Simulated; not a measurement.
## Se on Cu(110), longbridge start, 2x2 cell: photoemission fingerprints

What would XPS and UPS show for Se on Cu(110), longbridge start, 2x2 cell?

Main program and level: unnamed code; DFT, PBE, plane-wave PAW, scalar-relativistic; PAW set soft_1.

### Step 1. The starting structure

The cell holds 5 atoms: 5 Cu. Cell: a = 3.630 Å, b = 2.567 Å, c = 20.134 Å, α = 90.0°, β = 90.0°, γ = 90.0°. It derives from Cu. Vacuum lies along c.

### Step 2. The clean face

The clean face is the reference for what the added atoms change.

input.yaml

```yaml
crystal:
  lattice:
    - [3.63, 0.0, 0.0]
    - [0.0, 2.5667976157, 0.0]
    - [0.0, 0.0, 20.1335952314]
  atoms:
    - { symbol: Cu, position: [0.0, 0.0, 0.627488289] }
    - { symbol: Cu, position: [0.5, 0.5, 0.563744145] }
    - { symbol: Cu, position: [0.0, 0.0, 0.5] }
    - { symbol: Cu, position: [0.5, 0.5, 0.436255855] }
    - { symbol: Cu, position: [0.0, 0.0, 0.372511711] }
kpoints:
  mp_grid: { grid: [12, 16, 1] }
scf:
  occupations: { method: fermi_dirac, width: 0.05 }
  n_extra_bands: 12
hamiltonian:
  xc: pbe
  pseudopotentials: { kind: paw, paw: { folder: soft_1 } }
output:
  forces: true
  write_potential: true
  volumetric_format: []
  dos:
    projected: true
    de: 0.05
    e_range: [-30, 12]
    method: { smearing: { sigma: 0.1, scheme: gaussian } }
efield:
  axis: 3
  dipole_correction: true
relax:
  f_tol: 0.03
  max_steps: 50
  constraints: [{ sites: [2, 3, 4] }]
```

On the command line:

```console
dft run input.yaml --threads 8 --pin off --max-ram 40960MiB --backend cuda --events-out ev --progress --plain --runs-dir out
```

Numbers of over 12 decimals in the logs are rounded to 6 here.

Log:

```text
The last accepted step is kept in <dir> (removed where the run ends without a failure and the disk answers)
scf.n_extra_bands = 12 over 48 filled bands (N_el = 95.0): the run solves 60 bands
Engine: dft, aarch64-unknown-linux-gnu
Pseudopotentials: kind: paw
Pseudopotential: Cu, paw, valence charge 19, recommended cutoff 420 eV (normal), soft_1/Cu.paw
Functional definition: PBE
  parameter kappa = 0.804
  parameter beta = 0.066725
  exchange = pbe_x(kappa = kappa, mu = beta*pi^2/3)
  correlation = pbe_c(beta = beta)
[...]
Crystal: 5 atoms, lattice volume = 187.594 Å³
Basis set: ecut = 420 eV, 3695 PW (Γ), exchange–correlation on 50×36×270 points (8 copies of the dense FFT grid, shifted against one another)
Bands: 60, of which v1, the nominal top of the filled ones, is band 48 counted from 1 (47 counted from 0)
Symmetry: 4 space group operations
k-points: 63 of 192
Non-local potential: Cu, projectors of the file, l = 0: 3, l = 1: 2, l = 2: 3, l = 3: 1
PAW form: soft (Blöchl's): semilocal exchange-correlation on the pseudo side does not see the compensation charge
PAW one-centre angular grid: Cu, 590 points (default); XC on 64 Gauss nodes
Initial density: superposition of atomic densities (neutral atoms: chi_scale 0, normalization atom)
Initial wavefunctions: pseudopotential atomic-orbital guess
[...]
Functional: x = pbe(κ = 0.804, μ = 0.219515), c = pbe(β = 0.066725)
SCF iter   1: F=—  HF=-33127.825492 eV  |F-HF|=—  |Δ(HF+E_count)|=         —  Δρ=1.35e-1  dr2=2.11e1  ethr=3.10e-3  p=0.000 e·Å  D=3.31e-13 V/Å  ΔV_dip=-0.00 eV  dr2_dipole=3.85e-9  V_vac-E_F(+/−)=4.33/4.33 eV  ⟨swp⟩=9.3  Hψ=17376  notcnv=0  defer=54
efield: sawtooth ramp at fractional position 0.9500 (placed from the atoms, in the widest stretch of the axis that holds none; the zero of the levels goes with the place), width 0.1000; the density the first Hamiltonian is built on has a dipole p = 0.000 e·Å; the dipole correction subtracts the counter field D = 3.31e-13 V/Å, which shifts the + side's vacuum level by -0.00 eV against the − side's; the planar-averaged density in the ramp window peaks in size at 1.6e-5 e/Å³
preconditioner: auto → LDOS  [metal: Δε(μ)=0.025 eV  Ē_g=7.973 eV  σ=0.050 eV  W_gap=0.12  n_scr=36 (ndim 8)  ℏωp=20.1 eV  f_vac=0.615  D(μ)=1.93/eV (n_scr^D=8)  β→1.0]
SCF iter   2: F=—  HF=-33151.650216 eV  |F-HF|=—  |Δ(HF+E_count)|=    2.38e1  Δρ=2.82e-1  dr2=8.10e1  ethr=3.10e-3  p=0.000 e·Å  D=4.76e-6 V/Å  ΔV_dip=-0.00 eV  dr2_dipole=8.54e-8  V_vac-E_F(+/−)=3.31/3.31 eV  ⟨swp⟩=4.2  Hψ=11562  notcnv=0  defer=63  recentre
[...]
SCF iter  10: F=-33124.052454 eV  HF=-33124.052454 eV  |F-HF|=6.64e-9  |Δ(HF+E_count)|=   2.67e-6  Δρ=2.73e-5  dr2=1.09e-6  ethr=2.37e-8  p=-0.000 e·Å  D=-6.03e-7 V/Å  ΔV_dip=0.00 eV  dr2_dipole=1.08e-11  V_vac-E_F(+/−)=4.34/4.34 eV  ⟨swp⟩=17.3  Hψ=35940  notcnv=0
SCF 1 converged in 10 iterations: F = -33124.052454 eV  dr2 = 1.09e-6
  greatest PAW one-centre occupation: 1.000 electrons in one spin orbital (limit 2), on the Cu atom at site 4 (counted from 0), in its partial waves of l = 0
relax step   1: F+E_penalty+E_count = -33124.05245387 eV  Δ(F+E_penalty+E_count) = +0.000e0 eV  max|allowed force component| = 4.149e-1 eV/Å  Δτ_max = 0.0000 Å  (10 SCF iters, dr2 threshold 2.25e-5 eV, accepted)
[...]
iter 1 solved again at ethr=6.84e-6 eV; its pass at ethr=3.10e-3 eV (dr2=6.50e-3 eV) is discarded
SCF iter   1: F=—  HF=-33124.069344 eV  |F-HF|=—  |Δ(HF+E_count)|=         —  Δρ=2.52e-3  dr2=6.15e-3  ethr=6.84e-6  p=-0.000 e·Å  D=-2.80e-7 V/Å  ΔV_dip=0.00 eV  dr2_dipole=1.87e-5  V_vac-E_F(+/−)=4.34/4.34 eV  ⟨swp⟩=2.1  Hψ=11702  notcnv=0  defer=315
efield: sawtooth ramp at fractional position 0.9500 (handed on by an earlier solve), width 0.1000; the density the first Hamiltonian is built on has a dipole p = -0.000 e·Å; the dipole correction subtracts the counter field D = -2.80e-7 V/Å, which shifts the + side's vacuum level by +0.00 eV against the − side's; the planar-averaged density in the ramp window peaks in size at 2.3e-5 e/Å³
preconditioner: auto → LDOS  [metal: Δε(μ)=0.009 eV  Ē_g=8.633 eV  σ=0.050 eV  W_gap=0.04  n_scr=36 (ndim 8)  ℏωp=20.1 eV  f_vac=0.617  D(μ)=2.20/eV (n_scr^D=8)  β→1.0]
[...]
SCF 2 converged in 6 iterations: F = -33124.068048 eV  dr2 = 1.23e-6
[...]
relax step   2: F+E_penalty+E_count = -33124.06804817 eV  Δ(F+E_penalty+E_count) = -1.559e-2 eV  max|allowed force component| = 2.619e-1 eV/Å  Δτ_max = 0.0352 Å  (6 SCF iters, dr2 threshold 1.08e-5 eV, accepted)
[...]
SCF 3 converged in 8 iterations: F = -33124.078587 eV  dr2 = 1.86e-6
relax step   3: F+E_penalty+E_count = -33124.07858684 eV  Δ(F+E_penalty+E_count) = -1.054e-2 eV  max|allowed force component| = 1.576e-2 eV/Å  Δτ_max = 0.0498 Å  (8 SCF iters, dr2 threshold 4.29e-6 eV, accepted)
[...]
SCF 4 converged in 4 iterations: F = -33124.078589 eV  dr2 = 5.35e-8
relax step   4: F+E_penalty+E_count = -33124.07858878 eV  Δ(F+E_penalty+E_count) = -1.937e-6 eV  max|allowed force component| = 1.533e-2 eV/Å  Δτ_max = 0.0000 Å  (4 SCF iters, accepted)
[...]
SCF converged after 4 iterations
Free energy (F): -33124.078589 eV
Harris-Foulkes:  -33124.078589 eV  (|F-HF|=5.32e-9)
Internal energy: -33124.061593 eV  (E = F + TS)
E sigma→0 (E₀):  -33124.070091 eV
Entropy (-TS):   -0.016996 eV (-3.399 meV/atom)
Fermi energy:    2.187792 eV
Dipole field:    D = -0.001943 V/Å  (p = -0.002014 e·Å, saw-weighted, corrected)
Work function:   Φ+ = 4.3863 eV   Φ− = 4.3471 eV
Levels:          The Fermi level and band energies are counted from a zero that moves with the ramp; work functions are not
--- Per-component energies (eV) ---
  E_band       = -3154.382106
  E_kinetic    = 1304.810447
  E_local      = -162184.276362  (includes V_loc(G=0)·N_el)
  E_nonlocal   = 4464.694619
  E_hartree    = 78714.385320
  E_xc         = -339.806098
  E_vxc        = -438.330836  (∫ρ·V_xc dr)
  E_paw        = -9087.330587  (= ΣΔE_a)
  E_vpaw       = -3730.075441  (= ΣTr[D̂ρ^β])
  E_aug_tail   = 0.004822  (compensation charges beyond the density's cutoff)
  E_efield     = 0.000002  (sawtooth field / dipole correction)
  E_vefield    = -0.001497  (∫n·V_field dr)
  E_ewald      = 54003.456245
  E_smearing   = -0.016996  (= −TS)
  E_closure    = -0.000000  (closes the sum)
  Σ components = -33124.078589   (vs F -33124.078589, Δ=0.00e0)
--- Forces (eV/Å), atoms counted from 1 ---
  atom   1  Cu     0.00000000     0.00000000     0.01532797
  atom   2  Cu     0.00000000     0.00000000     0.00066124
  atom   3  Cu     0.00000000     0.00000000    -0.11633433
  atom   4  Cu     0.00000000     0.00000000    -0.32863638
  atom   5  Cu     0.00000000     0.00000000     0.42903469
  max |Σ_I F_I| component: 5.32e-5 eV/Å
--- Band table (eV; the first three rows and the last of 63) ---
  k-point 0: bands = [... 44 lower, 0.6844, 0.7630, 0.8547, 1.0153, 2.7515, 4.8683, 5.2465, 6.5717, ... 8 higher]
  k-point 1: bands = [... 44 lower, 0.6661, 0.7824, 0.8040, 1.0602, 2.8446, 5.0541, 5.3358, 6.6596, ... 8 higher]
  k-point 2: bands = [... 44 lower, 0.6296, 0.6740, 0.8293, 1.1831, 3.1148, 5.5687, 5.5990, 6.9217, ... 8 higher]
  k-point 62: bands = [... 44 lower, 0.8976, 2.4191, 2.6410, 4.8004, 5.2436, 6.1334, 6.2637, 6.8772, ... 8 higher]
--- Relaxed structure (4 steps of the walk, 4 accepted, 0 SCFs on fresh bases) ---
  F+E_penalty+E_count = -33124.07858878 eV   max|allowed force component| = 1.533e-2 eV/Å
  atoms:
    - { symbol: Cu, position: [0.0, 0.0, 0.623266] }
    - { symbol: Cu, position: [0.5, 0.5, 0.565948] }
    - { symbol: Cu, position: [0.0, 0.0, 0.500000] }
    - { symbol: Cu, position: [0.5, 0.5, 0.436256] }
    - { symbol: Cu, position: [0.0, 0.0, 0.372512] }
```

Run time: 4.5 s. Hardware: 1 × NVIDIA GB200 with 8 threads of Arm Neoverse V2, shared host; peak memory 1.4 GiB; 7.5 s of CPU time.

Step by step:

| step | energy less that of the first step (eV) | largest force component (eV/Å) |
| --- | --- | --- |
| 1 | 0.0000 | 0.4149 |
| 2 | -0.0156 | 0.2619 |
| 3 | -0.0261 | 0.0158 |
| 4 | -0.0261 | 0.0153 |

Forces are held to the 4 operations that the run works with; a distortion that breaks them can't arise in this run.

The atoms that moved most (Å):

| atom | dx | dy | dz | length |
| --- | --- | --- | --- | --- |
| Cu1 | 0.000 | 0.000 | -0.085 | 0.085 |
| Cu2 | 0.000 | 0.000 | 0.044 | 0.044 |

The relaxed structure:

```cif
data_structure
_symmetry_space_group_name_H-M 'P 1'
_symmetry_Int_Tables_number 1
_cell_length_a 3.6300
_cell_length_b 2.5668
_cell_length_c 20.1336
_cell_angle_alpha 90.000
_cell_angle_beta 90.000
_cell_angle_gamma 90.000
_cell_volume 187.59
loop_
_atom_site_label
_atom_site_type_symbol
_atom_site_fract_x
_atom_site_fract_y
_atom_site_fract_z
_atom_site_occupancy
Cu1 Cu 0.00000 0.00000 0.62327 1
Cu2 Cu 0.50000 0.50000 0.56595 1
Cu3 Cu 0.00000 0.00000 0.50000 1
Cu4 Cu 0.50000 0.50000 0.43626 1
Cu5 Cu 0.00000 0.00000 0.37251 1
```

This step gave:

```yaml
free_energy: -33124.0786 eV
energy_at_zero_smearing: -33124.0701 eV
smearing_term_ts: 0.01700 eV
fermi_energy: 2.188 eV
symmetry_operations: 4
zero_of_energy: Fermi level
share_of_occupied_states_in_no_projected_shell: 0.0127 of the occupied states in the window
dos_at_the_fermi_level: 2.159 states/eV/cell
work_function_upper_face: 4.385 eV
work_function_lower_face: 4.348 eV
```

Maxima picked by a test of local sharpness, so broad peaks and shoulders can be missing; peaks within 0.45 eV of a curve's cut are left out. Valence peaks, by row:

| photon energy (eV) | binding energy (eV) | height (% of the maximum within 13 eV) | main shell | its share (%) |
| --- | --- | --- | --- | --- |
| 21.2 | 2.6 | 83.62 | Cu 3d | 99.73 |
| 21.2 | 1.75 | 100 | Cu 3d | 99.85 |
| 40.8 | 1.75 | 100 | Cu 3d | 99.9 |
| 150 | 1.75 | 100 | Cu 3d | 99.94 |
| 1487 | 2.6 | 83.73 | Cu 3d | 98.79 |
| 1487 | 1.75 | 100 | Cu 3d | 99.14 |
| 5415 | 2.6 | 86.03 | Cu 3d | 88.89 |
| 5415 | 1.75 | 100 | Cu 3d | 91.75 |

The planar mean, electrostatic potential oscillates, so the rows of the table below give means over windows of 1.19 Å about each position, cut where the curve ends. Its maxima inside the range that stand out by 2 % of the span (Å: eV): 8.2: -7.42, 9.4: -7.57, 10.7: -6.79, 11.9: -9.76. Its minima: 7.6: -10.7, 8.8: -11.4, 10.0: -11.4, 11.5: -11.6, 12.5: -11.2.

From the Fermi level. Planar mean, electrostatic potential against z; means over each step:

z (Å), planar mean, electrostatic potential (eV) and a bar from the least value:
```
     0.59        4.4 ##############################
     1.78        4.3 ##############################
     2.97        4.3 ##############################
     4.17        4.3 ##############################
     5.35        4.2 ##############################
     6.54        0.6 ######################
     7.73       -9.0 ##
     8.93       -9.6 #
    10.12       -9.5 #
    11.30       -9.9 
    12.49       -9.4 #
    13.69        2.1 #########################
    14.88        4.3 ##############################
    16.06        4.4 ##############################
    17.25        4.4 ##############################
    18.44        4.4 ##############################
    19.63        4.4 ##############################
```

Recipe: projected DOS times atomic cross section and asymmetry factor (unpolarised light, 90° from the beam), occupied states only, Fermi edge at 300 K, a Lorentzian width of 0.2 eV growing by 0 eV per eV of binding energy, and a resolution of 0.45 eV. Each atom is damped by exp[−depth/(λ cos θ)], θ = 0° from the normal, λ from the universal curve. Curves are cut 10 eV under the photon energy, above any shell that the free atom's threshold puts out of reach, or at the lower edge of the window: 10.2 eV at 21.2 eV, 10.2 eV at 40.8 eV, 10.2 eV at 150 eV, 10.2 eV at 1486.7 eV and 10.2 eV at 5414.7 eV. Matrix elements of the solid and inelastic losses aren't modelled, nor non-dipole terms, which matter above 3 keV.

How the area divides among the shells (%):

| shell | 21.2 eV | 40.8 eV | 150 eV | 1486.7 eV | 5414.7 eV |
| --- | --- | --- | --- | --- | --- |
| Cu 4s | 0.6 | 0.5 | 0.3 | 4.3 | 32.5 |
| Cu 3d | 99.3 | 99.4 | 99.7 | 95.6 | 67.1 |

At the Fermi level the DOS is 2.16 states/eV a cell.

### Step 3. Relaxation

System of this step: Cu20Se. The cell holds 21 atoms: 1 Se and 20 Cu. Cell: a = 7.260 Å, b = 5.134 Å, c = 21.534 Å, α = 90.0°, β = 90.0°, γ = 90.0°. It derives from Cu. How the cell was made: adsorbate; added: Se; site: longbridge; coverage 0.25 monolayer; cell: 2x2; on one face. Regions: ad, 1 atom (1 Se); L1, 4 atoms (4 Cu); L2, 4 atoms (4 Cu); L3, 4 atoms (4 Cu); rest, 8 atoms (8 Cu). Vacuum lies along c.

Levels and vacuum steps follow bond lengths, so the atoms are relaxed first. 12 atoms are held to stand for the bulk. A dipole correction cancels the field between unlike faces.

input.yaml

```yaml
crystal:
  lattice:
    - [7.26, 0.0, 0.0]
    - [0.0, 5.1335952314, 0.0]
    - [0.0, 0.0, 21.5335952314]
  atoms:
    - { symbol: Se, position: [0.250119893, 0.0, 0.651707022] }
    - { symbol: Cu, position: [0.0, 0.0, 0.586692333] }
    - { symbol: Cu, position: [0.5, 0.0, 0.586692333] }
    - { symbol: Cu, position: [0.0, 0.5, 0.586692333] }
    - { symbol: Cu, position: [0.5, 0.5, 0.586692333] }
    - { symbol: Cu, position: [0.25, 0.25, 0.527092494] }
    - { symbol: Cu, position: [0.75, 0.25, 0.527092494] }
    - { symbol: Cu, position: [0.25, 0.75, 0.527092494] }
    - { symbol: Cu, position: [0.75, 0.75, 0.527092494] }
    - { symbol: Cu, position: [0.0, 0.0, 0.467492655] }
    - { symbol: Cu, position: [0.5, 0.0, 0.467492655] }
    - { symbol: Cu, position: [0.0, 0.5, 0.467492655] }
    - { symbol: Cu, position: [0.5, 0.5, 0.467492655] }
    - { symbol: Cu, position: [0.25, 0.25, 0.407892816] }
    - { symbol: Cu, position: [0.75, 0.25, 0.407892816] }
    - { symbol: Cu, position: [0.25, 0.75, 0.407892816] }
    - { symbol: Cu, position: [0.75, 0.75, 0.407892816] }
    - { symbol: Cu, position: [0.0, 0.0, 0.348292978] }
    - { symbol: Cu, position: [0.5, 0.0, 0.348292978] }
    - { symbol: Cu, position: [0.0, 0.5, 0.348292978] }
    - { symbol: Cu, position: [0.5, 0.5, 0.348292978] }
kpoints:
  mp_grid: { grid: [4, 6, 1] }
scf:
  occupations: { method: fermi_dirac, width: 0.05 }
  n_extra_bands: 16
hamiltonian:
  xc: pbe
  pseudopotentials: { kind: paw, paw: { folder: soft_1 } }
output:
  forces: true
  write_potential: true
  volumetric_format: []
efield:
  axis: 3
  dipole_correction: true
relax:
  f_tol: 0.03
  max_steps: 45
  constraints: [{ sites: [9, 10, 11, 12, 13, 14, 15, 16, 17, 18, 19, 20] }]
```

Log:

```text
[...]
concurrent solve slots: 6 of 8 are kept, ahead of what memory takes: no pass of the eigensolver takes more rounds on 6
[...]
Crystal: 21 atoms, lattice volume = 802.555 Å³
Basis set: ecut = 420 eV, 15683 PW (Γ), exchange–correlation on 100×72×288 points (8 copies of the dense FFT grid, shifted against one another)
Bands: 214, of which v1, the nominal top of the filled ones, is band 198 counted from 1 (197 counted from 0)
Symmetry: 2 space group operations
[...]
k-points: 12 of 24 (time reversal used)
[...]
SCF iter   1: F=—  HF=-137982.648128 eV  |F-HF|=—  |Δ(HF+E_count)|=         —  Δρ=1.35e-1  dr2=9.17e1  ethr=3.10e-3  p=-0.000 e·Å  D=-1.07e-6 V/Å  ΔV_dip=0.00 eV  dr2_dipole=4.98e-1  V_vac-E_F(+/−)=4.37/4.37 eV  ⟨swp⟩=6.7  Hψ=10662  notcnv=0
[...]
SCF iter   2: F=—  HF=-138077.096094 eV  |F-HF|=—  |Δ(HF+E_count)|=    9.44e1  Δρ=2.69e-1  dr2=3.32e2  ethr=3.10e-3  p=-0.104 e·Å  D=-2.35e-2 V/Å  ΔV_dip=0.51 eV  dr2_dipole=3.64e-2  V_vac-E_F(+/−)=3.21/2.71 eV  ⟨swp⟩=4.0  Hψ=8477  notcnv=0  defer=50  recentre
[...]
SCF iter  10: F=-137966.649260 eV  HF=-137966.649239 eV  |F-HF|=2.15e-5  |Δ(HF+E_count)|=   6.60e-5  Δρ=5.29e-5  dr2=1.98e-5  ethr=5.68e-9  p=-0.112 e·Å  D=-2.53e-2 V/Å  ΔV_dip=0.55 eV  dr2_dipole=7.19e-7  V_vac-E_F(+/−)=4.89/4.34 eV  ⟨swp⟩=11.3  Hψ=33824  notcnv=0
SCF 1 converged in 10 iterations: F = -137966.649260 eV  dr2 = 1.98e-5
[...]
relax step   1: F+E_penalty+E_count = -137966.64925997 eV  Δ(F+E_penalty+E_count) = +0.000e0 eV  max|allowed force component| = 4.745e-1 eV/Å  Δτ_max = 0.0000 Å  (10 SCF iters, dr2 threshold 2.25e-5 eV, accepted)
[...]
SCF 2 converged in 6 iterations: F = -137966.703647 eV  dr2 = 5.60e-6
relax step   2: F+E_penalty+E_count = -137966.70364742 eV  Δ(F+E_penalty+E_count) = -5.439e-2 eV  max|allowed force component| = 3.746e-1 eV/Å  Δτ_max = 0.0606 Å  (6 SCF iters, dr2 threshold 1.41e-5 eV, accepted)
[...]
SCF 3 converged in 9 iterations: F = -137966.777713 eV  dr2 = 6.12e-6
relax step   3: F+E_penalty+E_count = -137966.77771253 eV  Δ(F+E_penalty+E_count) = -7.407e-2 eV  max|allowed force component| = 1.945e-1 eV/Å  Δτ_max = 0.1955 Å  (9 SCF iters, dr2 threshold 8.77e-6 eV, accepted)
[...]
relax step   4: F+E_penalty+E_count = -137966.78581139 eV  Δ(F+E_penalty+E_count) = -8.099e-3 eV  max|allowed force component| = 6.210e-2 eV/Å  Δτ_max = 0.0581 Å  (6 SCF iters, dr2 threshold 1.02e-5 eV, accepted)
[...]
SCF 5 converged in 9 iterations: F = -137966.788125 eV  dr2 = 5.59e-8
relax step   5: F+E_penalty+E_count = -137966.78812454 eV  Δ(F+E_penalty+E_count) = -2.313e-3 eV  max|allowed force component| = 1.919e-2 eV/Å  Δτ_max = 0.0203 Å  (9 SCF iters, accepted)
[...]
SCF converged after 9 iterations
[...]
--- Relaxed structure (5 steps of the walk, 5 accepted, 0 SCFs on fresh bases) ---
  F+E_penalty+E_count = -137966.78812454 eV   max|allowed force component| = 1.919e-2 eV/Å
  atoms:
    - { symbol: Se, position: [0.250000, 0.0, 0.638874] }
    - { symbol: Cu, position: [-0.028492, 0.0, 0.585665] }
    - { symbol: Cu, position: [0.528491, 0.0, 0.585664] }
    - { symbol: Cu, position: [-0.00661575, 0.500000, 0.584179] }
    - { symbol: Cu, position: [0.506615, 0.500000, 0.584178] }
    - { symbol: Cu, position: [0.250000, 0.249499, 0.530031] }
    - { symbol: Cu, position: [0.750000, 0.254043, 0.526052] }
    - { symbol: Cu, position: [0.250000, 0.750501, 0.530031] }
    - { symbol: Cu, position: [0.750000, 0.745957, 0.526052] }
    - { symbol: Cu, position: [0.0, 0.0, 0.467493] }
    - { symbol: Cu, position: [0.5, 0.0, 0.467493] }
    - { symbol: Cu, position: [0.0, 0.500000, 0.467493] }
    - { symbol: Cu, position: [0.5, 0.500000, 0.467493] }
    - { symbol: Cu, position: [0.25, 0.250000, 0.407893] }
    - { symbol: Cu, position: [0.750000, 0.250000, 0.407893] }
    - { symbol: Cu, position: [0.25, 0.750000, 0.407893] }
    - { symbol: Cu, position: [0.750000, 0.750000, 0.407893] }
    - { symbol: Cu, position: [0.0, 0.0, 0.348293] }
    - { symbol: Cu, position: [0.5, 0.0, 0.348293] }
    - { symbol: Cu, position: [0.0, 0.500000, 0.348293] }
    - { symbol: Cu, position: [0.5, 0.500000, 0.348293] }
```

The job ended after 7.2 s (1 × NVIDIA GB200 with 8 threads; peak memory 1.7 GiB; 22 s of CPU time).

Relaxation path:

| step | energy less that of the first step (eV) | largest force component (eV/Å) |
| --- | --- | --- |
| 1 | 0.0000 | 0.4745 |
| 2 | -0.0544 | 0.3746 |
| 3 | -0.1285 | 0.1945 |
| 4 | -0.1366 | 0.0621 |
| 5 | -0.1389 | 0.0192 |

The run keeps the 2 symmetry operations that it works with, so distortions that break them were not tested.

The atoms that moved most (Å):

| atom | dx | dy | dz | length |
| --- | --- | --- | --- | --- |
| Se1 | -0.001 | 0.000 | -0.276 | 0.276 |
| Cu2 | -0.207 | 0.000 | -0.022 | 0.208 |
| Cu3 | 0.207 | 0.000 | -0.022 | 0.208 |
| Cu5 | 0.048 | 0.000 | -0.054 | 0.072 |
| Cu4 | -0.048 | 0.000 | -0.054 | 0.072 |
| Cu6 | 0.000 | -0.003 | 0.063 | 0.063 |
| Cu8 | 0.000 | 0.003 | 0.063 | 0.063 |
| Cu9 | 0.000 | -0.021 | -0.022 | 0.031 |

Numbers from this step:

| Item | Value |
| --- | --- |
| free energy | -137966.7881 eV |
| energy at zero smearing | -137966.7513 eV |
| smearing term TS | 0.07374 eV |
| Fermi energy | 2.029 eV |
| symmetry operations | 2 |
| work function, upper face | 4.719 eV |
| work function, lower face | 4.340 eV |

The relaxation ends 6.6 meV an atom lower, with a largest force component of 0.019 eV/Å on the free atoms. For the work function, upper face, step 2 gave 4.39 eV; this run, with 21 atoms, gives 4.72 eV (+8 %).

(Part 1 of 3 ends here.)

[Logs are printed without paths, hosts, clocks, repeated set-up lines and the standing remarks that a program may print on its own settings, such as how far it seeks lower states.]

[Hosts, paths, dates, database ids (printed as entryN), source tags and the programs' standing remarks are cut or masked in the printed files.]

[Maps of the electrostatic potential energy from the program leave out the sawtooth potential of an applied field or a dipole correction, so their vacuum need not be flat; work functions include it.]
